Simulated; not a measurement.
# Lattice dynamics of (GaSb)1(InAs)2 [001] superlattice, started as zinc blende, part 2 of 2

Task: relax (GaSb)1(InAs)2 [001] superlattice, started as zinc blende, then find its harmonic phonons.

DFT PBEsol, scalar-relativistic, plane waves, PAW.

So far. Step 4 (Tight relaxation): The largest force component left is 0.62 meV/Å and the pressure is 0.000 GPa, within the tolerances set. The cell now holds 28.31 Å³/atom. The relaxed cell has a, b, c = 4.293, 4.316, 18.335 Å (conventional setting).

The structure was built from a prototype and need not be the compound's stable phase.

**5. Linear response at the zone centre**

The zone centre is the only wavevector solved here; it holds the modes that light can see, as far as symmetry allows. No field response is asked.

input.yaml reads:

```yaml
crystal:
  lattice:
    - [3.0518528171, 3.0518528171, 0.0]
    - [-3.0353135112, 3.0353135112, 0.0]
    - [3.0435831642, 0.0082696529, 9.1672586856]
  atoms:
    - { symbol: As, position: [0.7463719644, 0.7536280356, 0.5072560713] }
    - { symbol: As, position: [0.079620586, 0.420379414, 0.840758828] }
    - { symbol: Ga, position: [0.0072839814, -0.0072839815, -0.0145679629] }
    - { symbol: In, position: [0.3289710508, 0.6710289492, 0.3420578983] }
    - { symbol: In, position: [0.6628788315, 0.3371211685, 0.674242337] }
    - { symbol: Sb, position: [0.4248735859, 0.0751264142, 0.1502528283] }
kpoints:
  mp_grid: { grid: [8, 8, 8] }
hamiltonian:
  xc: pbesol
scf:
  occupations: { method: gaussian, width: 0.01 }
output:
  eigenvalues: true
phonons:
  method: dfpt
```

Command:

```
> dft run input.yaml --threads 8 --pin off --max-ram 14336MiB --backend cpu --events-out ev --progress --plain --runs-dir out
```

Numbers of over 12 decimals in the logs are rounded to 6 here.

The log of the run:

```text
Warning: crystal.symmetry: narrowed to the stabiliser of the run's FFT grids — unitary ops 4 → 1. A phonons.method: dfpt run fills in the rows of the dynamical matrix that it does not solve by its symmetry operations, which is exact only for operations that map its FFT grids onto themselves: filled in by any other, the frequencies could depend on the order in which like atoms are typed, or, by more than the grids' own error, on where the crystal sits among the grids' points. Excluded: 3 operations. The run can therefore solve more perturbations, solve them on more k-points, or both, and cost more. [rest of the remark cut]
[...]
Crystal: 6 atoms, lattice volume = 169.839 Å³
Basis set: ecut = 420 eV, 3299 PW (Γ), exchange–correlation on 60×60×144 points (8 copies of the dense FFT grid, shifted against one another)
Bands: 51, of which v1, the nominal top of the filled ones, is band 42 counted from 1 (41 counted from 0)
Symmetry: 4 space group operations
k-points: 260 of 512 (irreducible under 1 space group operation, time reversal used)
[...]
SCF iter   1: F=—  HF=-30829.102709 eV  |F-HF|=—  |Δ(HF+E_count)|=         —  Δρ=3.94e-3  dr2=4.30e-2  ethr=1.77e-3  ⟨swp⟩=6.4  Hψ=51373  notcnv=0
[...]
SCF iter  13: F=-30829.085291 eV  HF=-30829.085291 eV  |F-HF|=7.28e-12  |Δ(HF+E_count)|=  7.28e-12  Δρ=2.60e-8  dr2=1.87e-12  ethr=1.00e-12  ⟨swp⟩=11.3  Hψ=67709  notcnv=0
SCF 1 converged in 13 iterations: F = -30829.085291 eV  dr2 = 1.87e-12
[...]
DFPT response loops at Γ: preconditioner auto → Resta (q_TF=auto, 2.426 Å⁻¹)  ε∞=31.9 (no band partly filled); β = 1.00, the filter's whole step (`scf.mixing.beta` (0.50) is not read by the response loops at its default; to damp them type it under 1.00, their step now; it binds the ground state too); Broyden in place of MSR1
SCF converged after 13 iterations
Free energy (F): -30829.085291 eV
[...]
Internal energy: -30829.085291 eV  (E = F + TS)
E sigma→0 (E₀):  -30829.085291 eV
Fermi energy:    7.657252 eV
[...]
--- Band table (eV; the first three rows and the last of 260) ---
  k-point 0: bands = [... 38 lower, 5.7996, 7.0967, 7.4611, 7.5145, 7.6857, 8.9337, 9.0209, 9.6196, ... 5 higher]
  k-point 1: bands = [... 38 lower, 5.8671, 6.6421, 7.4398, 7.6174, 7.8818, 8.9189, 9.0673, 9.5944, ... 5 higher]
  k-point 2: bands = [... 38 lower, 6.0277, 6.0397, 7.2437, 7.4449, 8.3381, 8.9429, 9.1221, 9.6379, ... 5 higher]
  k-point 259: bands = [... 38 lower, 4.6679, 4.6905, 5.1410, 5.1525, 8.8556, 9.0777, 10.3685, 10.3933, ... 5 higher]
--- Phonons (Γ-DFPT): 18 representative perturbations + reference, on 260 of 512 k-points (Σ response iterations 62) ---
  ASR residual: 1.145e-4 → 0.000e0 eV/Å²; symmetrization residual: 5.271e-5 eV/Å²
  The last average, over the group as it would stand without the narrowing to the FFT grids, took up to 3.342e-5 eV/Å² of the zone centre's force constants
  ASR residual per site (eV/Å²): 8.11e-5 8.70e-5 9.84e-5 6.80e-5 1.14e-4 6.94e-5
  Γ frequencies (cm⁻¹): 0.00 0.00 0.00 41.92 45.20 53.72 54.89 121.05 136.82 179.02 195.96 205.73 207.30 207.61 210.86 212.42 217.74 226.81
  non-analytic LO–TO correction: not included (Born effective charges unavailable; polar crystals: no LO–TO splitting at Γ)
```

It took 8.7 min on 8 threads of Arm Neoverse V2, shared host; peak memory 7.1 GiB.

The column dr2 measures how far the density is from self-consistency, as an energy; F and HF (Harris–Foulkes) agree once it is small.

This step gave:

* sum-rule residual before enforcement: 1.14e-4 eV/Å²
* point group: mm2
* highest optical mode at the zone centre (no LO-TO term): 226.8 cm⁻¹
* lowest optical zone-centre mode: 41.92 cm⁻¹

Without the LO-TO term. Patterns of degenerate modes are one choice out of their space. The modes at Γ (shares of kinetic energy by element, %):

| mode | frequency (cm⁻¹) | symmetry | As % | Ga % | In % | Sb % |
| --- | --- | --- | --- | --- | --- | --- |
| 1 | 0.0 | acoustic | 26 | 12 | 40 | 21 |
| 2 | 0.0 | acoustic | 26 | 12 | 40 | 21 |
| 3 | 0.0 | acoustic | 26 | 12 | 40 | 21 |
| 4 | 41.9 | B1 | 16 | 5 | 54 | 25 |
| 5 | 45.2 | B2 | 23 | 12 | 49 | 16 |
| 6 | 53.7 | B2 | 17 | 14 | 44 | 25 |
| 7 | 54.9 | B1 | 38 | 37 | 24 | 0 |
| 8 | 121.0 | A1 | 13 | 1 | 52 | 34 |
| 9 | 136.8 | A1 | 41 | 23 | 29 | 7 |
| 10 | 179.0 | B1 | 1 | 0 | 46 | 53 |
| 11 | 196.0 | A1 | 18 | 9 | 41 | 33 |
| 12 | 205.7 | B2 | 43 | 20 | 21 | 16 |
| 13 | 207.3 | B1 | 65 | 0 | 34 | 0 |
| 14 | 207.6 | B2 | 66 | 1 | 32 | 1 |
| 15 | 210.9 | A1 | 64 | 0 | 36 | 0 |
| 16 | 212.4 | B1 | 54 | 45 | 1 | 0 |
| 17 | 217.7 | B2 | 25 | 42 | 13 | 21 |
| 18 | 226.8 | A1 | 38 | 55 | 2 | 5 |

Displacements in mode 4 (41.9 cm⁻¹), the largest set to 1:
```
As1  0.70 -0.70  0.00
As2  0.50 -0.50  0.00
Ga3  0.50 -0.50  0.00
In4 -1.00  1.00  0.00
In5  0.83 -0.83  0.00
Sb6 -0.86  0.86  0.00
```

Displacements in mode 11 (196.0 cm⁻¹), the largest set to 1:
```
As1  0.00  0.00  0.25
As2  0.00  0.00 -0.91
Ga3  0.00  0.00 -0.69
In4  0.00  0.00 -0.91
In5  0.00  0.00  0.70
Sb6  0.00  0.00  1.00
```

Before it was imposed, the acoustic sum rule was missed by 1.1e-4 eV/Å². Small misses are needed for a sound result but don't prove that mesh and cutoff are converged. The lowest optical mode is real, 41.9 cm⁻¹.

**6. Isotope substitution, element Ga, natural mass 69.723 amu**

An isotope changes the mass and not the force constants, so no new electronic calculation is needed; the shifts show which modes move this element.

The same force constants with the mass of Ga changed from 69.723 to 70.925 u (phonopy, no LO-TO term). Both lists are sorted by frequency; levels can cross, so a row need not hold one and the same mode. Modes under 3 cm⁻¹ are left out. Isotope shifts, by row:

| q | rank | natural mass (cm⁻¹) | changed mass (cm⁻¹) |
| --- | --- | --- | --- |
| 0 0 0 | 4 | 41.92 | 41.91 |
| 0 0 0 | 5 | 45.2 | 45.15 |
| 0 0 0 | 6 | 53.72 | 53.66 |
| 0 0 0 | 7 | 54.89 | 54.71 |
| 0 0 0 | 8 | 121 | 121 |
| 0 0 0 | 9 | 136.8 | 136.5 |
| 0 0 0 | 10 | 179 | 179 |
| 0 0 0 | 11 | 196 | 195.8 |
| 0 0 0 | 12 | 205.7 | 205.4 |
| 0 0 0 | 13 | 207.3 | 207.3 |
| 0 0 0 | 14 | 207.6 | 207.6 |
| 0 0 0 | 15 | 210.9 | 210.9 |
| 0 0 0 | 16 | 212.4 | 211.6 |
| 0 0 0 | 17 | 217.7 | 217 |
| 0 0 0 | 18 | 226.8 | 225.8 |

A mode of this element alone would shift by -0.85 %. The highest zone-centre frequency without the field goes from 226.8 to 225.8 cm⁻¹ (-0.5 %). The product of the frequency ratios over all optical modes at Γ is 0.978; the product rule, (m/m′)^(3k/2) (M′/M)^(3/2) with k = 1 such atoms and M the mass of the cell, gives 0.978.

**7. Another isotope, element In, natural mass 114.818 amu**

The same for In, from 114.82 to 112.90 u.

A mode of this element alone would shift by +0.84 %. The highest zone-centre frequency without the field goes from 226.8 to 226.8 cm⁻¹ (+0.0 %). The product of the frequency ratios over all optical modes at Γ is 1.041; the product rule, (m/m′)^(3k/2) (M′/M)^(3/2) with k = 2 such atoms and M the mass of the cell, gives 1.041.

**8. Another isotope, element Sb, natural mass 121.76 amu**

The same for Sb, from 121.76 to 122.90 u.

The same force constants with the mass of Sb changed from 121.760 to 122.904 u (phonopy, no LO-TO term). Both lists are sorted by frequency; levels can cross, so a row need not hold one and the same mode. Modes under 3 cm⁻¹ are left out. Isotope shifts, by row:

| q | rank | natural mass (cm⁻¹) | changed mass (cm⁻¹) |
| --- | --- | --- | --- |
| 0 0 0 | 4 | 41.92 | 41.87 |
| 0 0 0 | 5 | 45.2 | 45.16 |
| 0 0 0 | 6 | 53.72 | 53.66 |
| 0 0 0 | 7 | 54.89 | 54.89 |
| 0 0 0 | 8 | 121 | 120.9 |
| 0 0 0 | 9 | 136.8 | 136.8 |
| 0 0 0 | 10 | 179 | 178.6 |
| 0 0 0 | 11 | 196 | 195.7 |
| 0 0 0 | 12 | 205.7 | 205.6 |
| 0 0 0 | 13 | 207.3 | 207.3 |
| 0 0 0 | 14 | 207.6 | 207.6 |
| 0 0 0 | 15 | 210.9 | 210.9 |
| 0 0 0 | 16 | 212.4 | 212.4 |
| 0 0 0 | 17 | 217.7 | 217.5 |
| 0 0 0 | 18 | 226.8 | 226.8 |

A mode of this element alone would shift by -0.47 %. The highest zone-centre frequency without the field goes from 226.8 to 226.8 cm⁻¹ (-0.0 %). The product of the frequency ratios over all optical modes at Γ is 0.989; the product rule, (m/m′)^(3k/2) (M′/M)^(3/2) with k = 1 such atoms and M the mass of the cell, gives 0.989.

**9. Outcome**

```
space group after relaxation (within 0.01 Å)            : Imm2
volume per atom                                         : 28.3 Å³
gap on the k-mesh                                       : 0.0591 eV
highest optical mode at the zone centre (no LO-TO term) : 227 cm⁻¹
lowest optical zone-centre mode                         : 41.9 cm⁻¹
imaginary modes at Γ (the only wavevector solved)       : none
```

**Reading.** The structure is stable against zone-centre distortions, since no mode there is imaginary; other wavevectors were not solved, so zone-boundary instabilities are untested. Without the field, the optical modes at Γ span 42 to 227 cm⁻¹. No dispersion was computed. Spin-orbit coupling is left out, which can matter for the heavy elements here. The starting cell was built on a prototype and not taken from a measurement, so the phase need not exist. These are harmonic frequencies at zero temperature: anharmonic shifts, linewidths and thermal expansion are left out.

[Logs are printed without paths, hosts, clocks, repeated set-up lines and the standing remarks that a program may print on its own settings, such as how far it seeks lower states.]

[Hosts, paths, dates, database ids (printed as entryN), source tags and the programs' standing remarks are cut or masked in the printed files.]
